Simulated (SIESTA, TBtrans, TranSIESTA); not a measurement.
# Green-function transport: 5 layers of NaF(001) between Nb(100) leads, part 2 of 3

How does 5 layers of NaF(001) between Nb(100) leads carry current as the voltage rises? The current runs along the third cell vector; the first and last atoms are layers of the leads.

SIESTA 5.4.2, TranSIESTA 5.4.2 and TBtrans 5.4.2; PBE, numerical atomic orbitals (DZP), PseudoDojo norm-conserving files converted to PSML; Green functions with half-infinite leads (the session's first sound run).

So far. Step 2 (Bulk run of the lead): SIESTA lists orbital radii in bohr. The longest on the lead's atoms, 7.97 bohr, is 4.22 Å, so two such orbitals overlap up to 8.43 Å; the nearest atoms of layers two apart are 8.63 Å apart. The projectors of the pseudopotentials let the Hamiltonian reach a little farther than the overlap. Step 3 (Self-consistent junction, 0 V, case first run): The open region is not held to a fixed charge; it ends 0.011 electron under neutrality, which is small.

## 4. Transmission at zero bias, case first run

This step: PBE, numerical atomic orbitals (DZP), PseudoDojo norm-conserving files converted to PSML; open system by non-equilibrium Green functions (TBtrans 5.4.2).

T(E) comes from the Green function of the saved Hamiltonian with both leads attached, energy by energy.

Contents of TBT.fdf:

```
TS.Voltage 0 eV
%block TBT.k
  16 0 0 0.0
  0 16 0 0.0
  0 0 1 0.0
%endblock TBT.k
%block TBT.Contour.line
  from -1.02 eV to 1.02 eV
  delta 0.04 eV
  method mid-rule
%endblock TBT.Contour.line
TBT.T.Bulk true
TBT.DOS.Gf true
TBT.T.Eig 0
TBT.Elecs.Eta 0.0001 eV
%include DEV.fdf
```

Command:

```bash
> OMP_NUM_THREADS=1 mpirun -n 4 tbtrans TBT.fdf > main.tbt0.out
```

The log of the run:

```text
[set-up: chosen lines alone; mixer, timer, moment and ruler lines and repeats of a warning are left out throughout]
                           *  WELCOME TO TBtrans  *
reinit: Reading from file TBT.fdf
reinit: System Label: DEV
tbt: Number of transport k-points = 130
tbt: Electronic temperature (reference)             =  300.0000 K
tbt: No applied bias
tbt:           >> Electrodes <<
tbt: >> Left
tbt:   Chemical shift                               =    0.000000 eV
tbt:   Electronic temperature                       =  300.000000 K
tbt:   Electrode self-energy imaginary Eta          =  0.1000E-03 eV
tbt: >> Right
tbt:   Chemical shift                               =    0.000000 eV
tbt:   Electronic temperature                       =  300.000000 K
tbt:   Electrode self-energy imaginary Eta          =  0.1000E-03 eV
ts:              >> TBtrans contour <<
 Left principal cell is perfect!
 Right principal cell is perfect!
Region (15): [A]-device
  [ 5 -- 19 ]
  [ 1 -- 4 ]
  [ 20 -- 23 ]
  [ 16 -- 19 ]
Region (3): [TRI] device region
tbt: [memory] sum of electrode and sparse: 9.349 MB
tbt: Estimated file size of DEV.TBT.nc: 9.115 MB
[...]
Currents (ensure entire Fermi function window):
Left -> Right, V [V] / I [A]:  0.00000     V /  0.00000     A
Left -> Right, V [V] / P [W]:  0.00000     V /  0.00000     W
```

It took 1.8 min on 4 MPI ranks of Arm Neoverse V1, shared host; peak memory 0.2 GiB.

This step gave:

```
transmission at the Fermi level : 2.80e-4
open channels of the lead       : 2.680
conductance                     : 3.71e-4 G₀
conductance per area            : 2.61e11 S/m²
thermopower                     : -108.5 μV/K
```

One spin. The transmission by energy, zero at the Fermi level:

energy (eV), log10 transmission and a bar from the least value:
```
   -1.000       -6.2 
   -0.960       -6.2 
   -0.880       -6.0 #
   -0.840       -5.9 ##
   -0.800       -5.8 ###
   -0.720       -5.6 ####
   -0.680       -5.4 #####
   -0.640       -4.9 ########
   -0.560       -4.5 ###########
   -0.520       -5.4 #####
   -0.440       -5.3 ######
   -0.400       -4.7 ##########
   -0.360       -3.3 ##################
   -0.280       -4.8 #########
   -0.240       -4.7 #########
   -0.200       -4.7 ##########
   -0.120       -3.8 ###############
   -0.080       -3.8 ###############
   -0.040       -3.7 ################
    0.000       -3.6 ################
    0.040       -3.3 ##################
    0.080       -3.2 ###################
    0.120       -2.7 ######################
    0.160       -2.1 #########################
    0.200       -2.8 #####################
    0.240       -2.3 ########################
    0.280       -1.7 ###########################
    0.360       -2.3 ########################
    0.400       -3.8 ###############
    0.440       -1.8 ###########################
    0.480       -1.6 #############################
    0.520       -1.6 ############################
    0.560       -1.7 ############################
    0.640       -1.6 ############################
    0.680       -1.6 #############################
    0.720       -1.4 #############################
    0.800       -1.4 ##############################
    0.840       -1.4 ##############################
    0.880       -1.4 ##############################
    0.960       -1.4 ##############################
    1.000       -1.3 ##############################
```

At the mean Fermi level; k in fractions of b1, b2. Transmission by k, the first 40 of 130 rows:

| k1 | k2 | weight | t |
| --- | --- | --- | --- |
| -0.4375 | 0 | 0.007812 | 9.34e-7 |
| -0.375 | 0 | 0.007812 | 5.31e-7 |
| -0.3125 | 0 | 0.007812 | 2.15e-6 |
| -0.25 | 0 | 0.007812 | 3.42e-5 |
| -0.1875 | 0 | 0.007812 | 0.003622 |
| -0.125 | 0 | 0.007812 | 7.52e-4 |
| -0.0625 | 0 | 0.007812 | 9.66e-6 |
| 0 | 0 | 0.003906 | 2.09e-12 |
| 0.5 | 0 | 0.003906 | 1.09e-6 |
| -0.4375 | 0.0625 | 0.007812 | 2.11e-6 |
| -0.375 | 0.0625 | 0.007812 | 1.33e-6 |
| -0.3125 | 0.0625 | 0.007812 | 4.04e-6 |
| -0.25 | 0.0625 | 0.007812 | 1.59e-5 |
| -0.1875 | 0.0625 | 0.007812 | 1.70e-4 |
| -0.125 | 0.0625 | 0.007812 | 0.006016 |
| -0.0625 | 0.0625 | 0.007812 | 5.84e-4 |
| 0 | 0.0625 | 0.007812 | 9.66e-6 |
| 0.0625 | 0.0625 | 0.007812 | 5.84e-4 |
| 0.125 | 0.0625 | 0.007812 | 0.006016 |
| 0.1875 | 0.0625 | 0.007812 | 1.70e-4 |
| 0.25 | 0.0625 | 0.007812 | 1.59e-5 |
| 0.3125 | 0.0625 | 0.007812 | 4.04e-6 |
| 0.375 | 0.0625 | 0.007812 | 1.33e-6 |
| 0.4375 | 0.0625 | 0.007812 | 2.11e-6 |
| 0.5 | 0.0625 | 0.007812 | 2.66e-6 |
| -0.4375 | 0.125 | 0.007812 | 5.58e-7 |
| -0.375 | 0.125 | 0.007812 | 1.64e-6 |
| -0.3125 | 0.125 | 0.007812 | 5.55e-6 |
| -0.25 | 0.125 | 0.007812 | 5.59e-6 |
| -0.1875 | 0.125 | 0.007812 | 2.31e-6 |
| -0.125 | 0.125 | 0.007812 | 4.57e-4 |
| -0.0625 | 0.125 | 0.007812 | 0.006016 |
| 0 | 0.125 | 0.007812 | 7.52e-4 |
| 0.0625 | 0.125 | 0.007812 | 0.006016 |
| 0.125 | 0.125 | 0.007812 | 4.57e-4 |
| 0.1875 | 0.125 | 0.007812 | 2.31e-6 |
| 0.25 | 0.125 | 0.007812 | 5.59e-6 |
| 0.3125 | 0.125 | 0.007812 | 5.55e-6 |
| 0.375 | 0.125 | 0.007812 | 1.64e-6 |
| 0.4375 | 0.125 | 0.007812 | 5.58e-7 |

Mulliken DOS an atom, one spin over height of the atomic layer and energy from the Fermi level.

log10 of the mean of each cell in states/eV; the least values stand at a floor. Values, 12 rows by 10 columns:
```
-0.8 -0.4 -1.8 -2.0 -2.1 -2.0 -1.8 -0.3 -0.8 -0.6
-0.8 -0.3 -1.8 -2.0 -2.1 -2.0 -1.6 -0.1 -0.7 -0.5
-0.7 -0.2 -1.8 -2.1 -2.3 -2.1 -1.6 -0.1 -0.6 -0.5
-0.4  0.0 -1.7 -2.2 -2.5 -2.2 -1.6  0.0 -0.5 -0.5
-0.3  0.1 -1.6 -2.1 -2.4 -2.2 -1.6  0.1 -0.3 -0.4
-0.3  0.2 -1.5 -2.5 -3.1 -2.5 -1.5  0.2 -0.3 -0.3
-0.3 -0.1 -1.7 -2.8 -3.8 -2.8 -1.7 -0.1 -0.3 -0.2
-0.2 -0.1 -1.8 -2.9 -4.1 -2.9 -1.8 -0.1 -0.2 -0.2
-0.3 -0.2 -1.8 -2.9 -3.7 -2.8 -1.7 -0.1 -0.2 -0.1
-0.3 -0.2 -1.8 -3.0 -4.1 -3.0 -1.8 -0.2 -0.2 -0.2
-0.3 -0.2 -1.8 -3.1 -5.4 -3.1 -1.8 -0.2 -0.3 -0.2
-0.3 -0.2 -1.8 -3.3 -5.7 -3.3 -1.8 -0.2 -0.3 -0.2
```
Columns: height of the atomic layer (Å) from 7.47 to 26.6 (not evenly spaced); rows upwards: energy from the Fermi level (eV) from -1 to 1.

One spin. Open channels of the lead against energy, zero at the Fermi level:

| energy (eV) | open channels of the lead |
| --- | --- |
| -1.000 | 1.92 |
| -0.920 | 1.89 |
| -0.880 | 1.89 |
| -0.800 | 1.89 |
| -0.720 | 1.92 |
| -0.640 | 1.95 |
| -0.600 | 1.95 |
| -0.520 | 2.08 |
| -0.440 | 2.35 |
| -0.360 | 2.73 |
| -0.320 | 2.82 |
| -0.240 | 3.35 |
| -0.160 | 3.24 |
| -0.120 | 3.00 |
| -0.040 | 2.98 |
| 0.000 | 2.68 |
| 0.040 | 2.67 |
| 0.120 | 2.45 |
| 0.160 | 2.29 |
| 0.240 | 2.09 |
| 0.320 | 1.89 |
| 0.360 | 1.74 |
| 0.440 | 1.69 |
| 0.520 | 1.60 |
| 0.600 | 1.44 |
| 0.640 | 1.35 |
| 0.720 | 1.37 |
| 0.800 | 1.37 |
| 0.880 | 1.35 |
| 0.920 | 1.41 |
| 1.000 | 1.34 |

One spin; device region. The density of states, device by energy, zero at the Fermi level; read off at these points:

| energy (eV) | density of states, device (states/eV) |
| --- | --- |
| -1.000 | 2.88 |
| -0.920 | 3.08 |
| -0.880 | 3.01 |
| -0.800 | 2.81 |
| -0.720 | 2.70 |
| -0.640 | 3.18 |
| -0.600 | 3.29 |
| -0.520 | 3.29 |
| -0.440 | 3.07 |
| -0.360 | 4.43 |
| -0.320 | 3.08 |
| -0.280 | 3.59 |
| -0.240 | 3.50 |
| -0.160 | 3.57 |
| -0.120 | 3.27 |
| -0.040 | 3.16 |
| 0.000 | 3.28 |
| 0.040 | 4.23 |
| 0.120 | 5.54 |
| 0.160 | 6.15 |
| 0.240 | 3.93 |
| 0.280 | 4.36 |
| 0.320 | 3.07 |
| 0.360 | 3.38 |
| 0.440 | 2.88 |
| 0.520 | 3.03 |
| 0.600 | 1.86 |
| 0.640 | 2.67 |
| 0.720 | 1.65 |
| 0.800 | 1.64 |
| 0.840 | 3.85 |
| 0.880 | 1.40 |
| 0.920 | 1.44 |
| 1.000 | 1.35 |

The conductance is 3.7e-4 G0. That is a thermal mean; T at the Fermi level itself gives 2.8e-4 G0. The thermopower is negative, since T(E) rises through the Fermi level. By hand: With G0 = 2e²/h = 77.48 µS, G = 3.7e-4 × 77.48 µS = 0.0287 µS, a resistance of 34.8 MΩ a cell. Per area that is a resistance of 3.84 Ω µm². The largest transmission lies at k = (-0.12, 0.06), 0.0060.

## 5. The open system under bias

This step: PBE, numerical atomic orbitals (DZP), PseudoDojo norm-conserving files converted to PSML; open system by non-equilibrium Green functions (TranSIESTA 5.4.2).

The lower lead's level is set to -0.15 eV and the upper one's to +0.15 eV. The run starts from the density of the voltage before, since a large jump in bias often fails to converge.

Contents of DEV.fdf:

```
SystemLabel DEV
NumberOfAtoms 23
NumberOfSpecies 3
%block ChemicalSpeciesLabel
  1 41 Nb
  2 9 F
  3 11 Na
%endblock ChemicalSpeciesLabel
LatticeConstant 1.0 Ang
%block LatticeVectors
  3.320000 0.000000 0.000000
  0.000000 3.320000 0.000000
  0.000000 0.000000 34.120000
%endblock LatticeVectors
AtomicCoordinatesFormat Ang
%block AtomicCoordinatesAndAtomicSpecies
  0.000000 0.000000 0.830000 1
  1.660000 1.660000 2.490000 1
  0.000000 0.000000 4.150000 1
  1.660000 1.660000 5.810000 1
  0.000000 0.000000 7.470000 1
  1.660000 1.660000 9.130000 1
  1.660000 1.660000 11.630000 2
  0.000000 0.000000 11.630000 3
  0.000000 0.000000 13.930000 2
  1.660000 1.660000 13.930000 3
  1.660000 1.660000 16.230000 2
  0.000000 0.000000 16.230000 3
  0.000000 0.000000 18.530000 2
  1.660000 1.660000 18.530000 3
  1.660000 1.660000 20.830000 2
  0.000000 0.000000 20.830000 3
  1.660000 1.660000 23.330000 1
  0.000000 0.000000 24.990000 1
  1.660000 1.660000 26.650000 1
  0.000000 0.000000 28.310000 1
  1.660000 1.660000 29.970000 1
  0.000000 0.000000 31.630000 1
  1.660000 1.660000 33.290000 1
%endblock AtomicCoordinatesAndAtomicSpecies
XC.Functional GGA
XC.Authors PBE
PAO.BasisSize DZP
PAO.EnergyShift 0.01 Ry
PAO.SplitNorm 0.15
Mesh.Cutoff 300 Ry
ElectronicTemperature 300 K
Spin non-polarized
MaxSCFIterations 120
SCF.MustConverge true
SCF.DM.Tolerance 0.002
SCF.H.Tolerance 0.03 eV
TS.SCF.DM.Tolerance 0.0001
TS.SCF.H.Tolerance 3.675e-04 Ry
SCF.Mixer.Method Pulay
SCF.Mixer.Weight 0.05
SCF.Mixer.History 4
WriteMullikenPop 1
%block kgrid.MonkhorstPack
  8 0 0 0.0
  0 8 0 0.0
  0 0 2 0.0
%endblock kgrid.MonkhorstPack
%block TS.Elecs
  Left
  Right
%endblock TS.Elecs
%block TS.Elec.Left
  HS ELEC.TSHS
  DM-init bulk
  chemical-potential Left
  semi-inf-direction -A3
  electrode-position 1
  bulk true
  Eta 0.0001 eV
  Out-of-core true
  tbt.Out-of-core false
%endblock TS.Elec.Left
%block TS.Elec.Right
  HS ELEC.TSHS
  DM-init bulk
  chemical-potential Right
  semi-inf-direction +A3
  electrode-position end -1
  bulk true
  Eta 0.0001 eV
  Out-of-core true
  tbt.Out-of-core false
%endblock TS.Elec.Right
%block TS.ChemPots
  Left
  Right
%endblock TS.ChemPots
%block TS.ChemPot.Left
  mu V/2
  contour.eq
    begin
      C-Left
      T-Left
    end
%endblock TS.ChemPot.Left
%block TS.Contour.C-Left
  part circle
  from -80.0 eV + V/2 to -10 kT + V/2
  points 40
  method g-legendre
%endblock TS.Contour.C-Left
%block TS.Contour.T-Left
  part tail
  from prev to inf
  points 10
  method g-fermi
%endblock TS.Contour.T-Left
%block TS.ChemPot.Right
  mu -V/2
  contour.eq
    begin
      C-Right
      T-Right
    end
%endblock TS.ChemPot.Right
%block TS.Contour.C-Right
  part circle
  from -80.0 eV - V/2 to -10 kT - V/2
  points 40
  method g-legendre
%endblock TS.Contour.C-Right
%block TS.Contour.T-Right
  part tail
  from prev to inf
  points 10
  method g-fermi
%endblock TS.Contour.T-Right
TS.Elecs.Neglect.Principal true
TS.Contours.Eq.Pole 2.5 eV
%block TS.Contours.nEq
  neq
%endblock TS.Contours.nEq
%block TS.Contour.nEq.neq
  part line
  from -|V|/2 - 5 kT to |V|/2 + 5 kT
  delta 0.02 eV
  method mid-rule
%endblock TS.Contour.nEq.neq
Diag.ParallelOverK true
SaveElectrostaticPotential true
DM.UseSaveDM true
SolutionMethod transiesta
TS.Voltage -0.3 eV
TS.SCF.dQ.Converge false
TS.Contours.nEq.Eta 0.005 eV
```

Command:

```bash
> OMP_NUM_THREADS=1 mpirun -n 4 siesta DEV.fdf > main.scf-0.3.out
```

The log of the run:

```text
[set-up: chosen lines alone; mixer, timer, moment and ruler lines and repeats of a warning are left out throughout]
                           *  WELCOME TO SIESTA  *
reinit: Reading from file DEV.fdf
reinit: System Label: DEV
Semicore shell(s) with  8 electrons included in the valence for Nb
Semicore shell(s) with  8 electrons included in the valence for Na
# WARNING: This information might be incomplete!
siesta: System type = bulk
initatomlists: Number of atoms, orbitals, and projectors:     23   357   339
redata: Spin configuration                          = none
redata: Mesh Cutoff                                 =   300.0000 Ry
redata: Max. number of SCF Iter                     =      120
Total number of electrons:   249.000000
siesta: k-grid: Number of k-points = 77
Electrode: Left has very few k-points in the semi-infinite direction, at least 20 is recommended.
ts: Voltage                                         =   -0.3000 Volts
ts: Electronic temperature                          =  300.000000 K
ts: Solution method                                 =    BTD
ts:           >> Electrodes <<
ts: >> Left
ts:   Semi-infinite direction for electrode         = negative wrt. E3
ts:   Chemical shift                                =   -0.150000 eV
ts:   Electronic temperature                        =  300.000000 K
ts:   Bulk H, S in electrode region                 =    T
ts: >> Right
ts:   Semi-infinite direction for electrode         = positive wrt. E3
ts:   Chemical shift                                =    0.150000 eV
ts:   Electronic temperature                        =  300.000000 K
ts:   Bulk H, S in electrode region                 =    T
ts:            >> Residual contour <<
ts:    Number of poles                              =   16
ts:    Number of poles                              =   16
ts:          >> Equilibrium contour <<
ts:         >> non-Equilibrium contour <<
 Left principal cell is perfect!
 Right principal cell is perfect!
Attempting to read DM, EDM from TSDE file... Succeeded...
                     *  WELCOME TO TRANSIESTA  *
InitMesh: MESH = 36 x 36 x 360 = 466560
InitMesh: Mesh cutoff (required, used) =   300.000   307.673 Ry
[...]
transiesta: Charge distribution, target =    249.00000
Total charge                  [Q]  :    248.98856
Device                        [D]  :    143.24796
Left                          [E1] :    50.25029
Left                 / device [C1] :     1.76788
Right                         [E2] :    50.25029
Right                / device [C2] :     1.72243
Other                         [O]  :      1.74971
Excess charge                [dQ]  : -1.14424E-02
ts-q:         D        E1        C1        E2        C2         dQ
ts-q:   143.744    50.250     0.481    50.250     1.927 -0.598E+00
[...]
iscf     Eharris(eV)        E_KS(eV)     FreeEng(eV)     dDmax    Ef(eV) dHmax(eV)
ts-scf:    1   -36938.827897   -37101.982226   -37101.982226  0.178356 -4.380823 66.805205
ts-q:   193.137    50.250     1.872    50.250  -106.876 -0.586E+02
ts-scf:    2   250513.905027    59342.126860    59342.126860157.155552 -4.380823**********
[... further lines left out ...]
ts-scf:  118   324639.895970   147968.545455   147968.545455246.421557 -4.380823**********
ts-q:   194.877    50.250   -80.081    50.250   -40.640 -0.726E+02
ts-scf:  119   -67159.310130    -9438.865074    -9438.865074 95.136911 -4.380823**********
ts-q:   245.206    50.250  -133.928    50.250   -64.331 -0.998E+02
ts-scf:  120    92162.316335    32697.147464    32697.147464121.190514 -4.380823**********
SCF_NOT_CONV: SCF did not converge in maximum number of steps (required).
[...]
Stopping Program from Node:    3
```

Run time: 38 min. Hardware: 4 MPI ranks; peak memory 1.1 GiB.

The run stopped without converging, so none of its numbers is a property of the system.

Under bias the cycle did not settle; smaller steps in voltage or gentler mixing are the usual cure. The sweep ends here.

[end of part 2 of 3]

[Logs are printed without paths, hosts, clocks, repeated set-up lines and the standing remarks that a program may print on its own settings, such as how far it seeks lower states.]

[Hosts, paths, dates, database ids (printed as entryN), source tags and the programs' standing remarks are cut or masked in the printed files.]

[The hand estimate by Mott's formula is printed only where it lies within 25 % of the full integral.]
